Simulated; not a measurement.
# BeZn5Se6 (Be on 17 % of the Zn sites, one arrangement): which shell does photoemission see at 21.2 and 100 eV? (PBEsol)

The valence band of BeZn5Se6 (Be on 17 % of the Zn sites, one arrangement) mixes several shells. Work out by hand which one leads the spectrum's area at each photon energy.

Filled states come from the projected DOS of the program (PBEsol, plane waves); cross sections σ and asymmetry parameters β are those of free atoms in a Dirac–Hartree–Slater calculation. A shell's area is states × σ × angular factor, which is 1 + β·P₂(cos θ) for linear light, with θ = 0° from the polarisation and P₂ = 1.000.

**At 21.2 eV** (states counted from 11.2 eV below the zero; other shells add 1.6 to the products' sum of 200):

| shell | filled states a cell | cross section (Mb an electron) | β | angular factor | product | share by hand (%) | share in the simulated spectrum (%) |
| --- | --- | --- | --- | --- | --- | --- | --- |
| Se 4p | 30.84 | 2.04 | 1.83 | 2.83 | 178 | 89 | 89 |
| Zn 3d | 49.61 | 0.394 | 0.01 | 1.01 | 19.8 | 10 | 10 |

**At 100 eV** (states counted from 15.1 eV below the zero; other shells add 2.6 to the products' sum of 64.9):

| shell | filled states a cell | cross section (Mb an electron) | β | angular factor | product | share by hand (%) | share in the simulated spectrum (%) |
| --- | --- | --- | --- | --- | --- | --- | --- |
| Se 4p | 30.91 | 0.0268 | 0.33 | 1.33 | 1.1 | 2 | 2 |
| Zn 3d | 49.90 | 0.781 | 0.57 | 1.57 | 61.2 | 94 | 94 |

Se 4p leads at 21.2 eV and Zn 3d at 100 eV. Between the two energies σ of Se 4p changes by a factor 0.013 and that of Zn 3d by 2.0, so their ratio moves 151-fold in favour of the second. The simulated spectrum uses the same rule on the energy-resolved DOS, so the two share columns agree within a few points.

Only crystals where the two columns agree within 4 points and the lead is clear are worked in this form. Free-atom cross sections ignore the solid's final states, no escape depth or background enters, and the count of states a shell hangs on the projection.

Run times and hardware (PBEsol, BeZn5Se6, 12 atoms, k-mesh 4×4×4, cutoff 420 eV), all on 8 threads of AMD EPYC 9B14 (Zen 4), shared host:

| run | wall time |
| --- | --- |
| relaxation of atoms | 11 s |
| SCF, states at listed k-points, fields at the nuclei and DOS | 18 s |
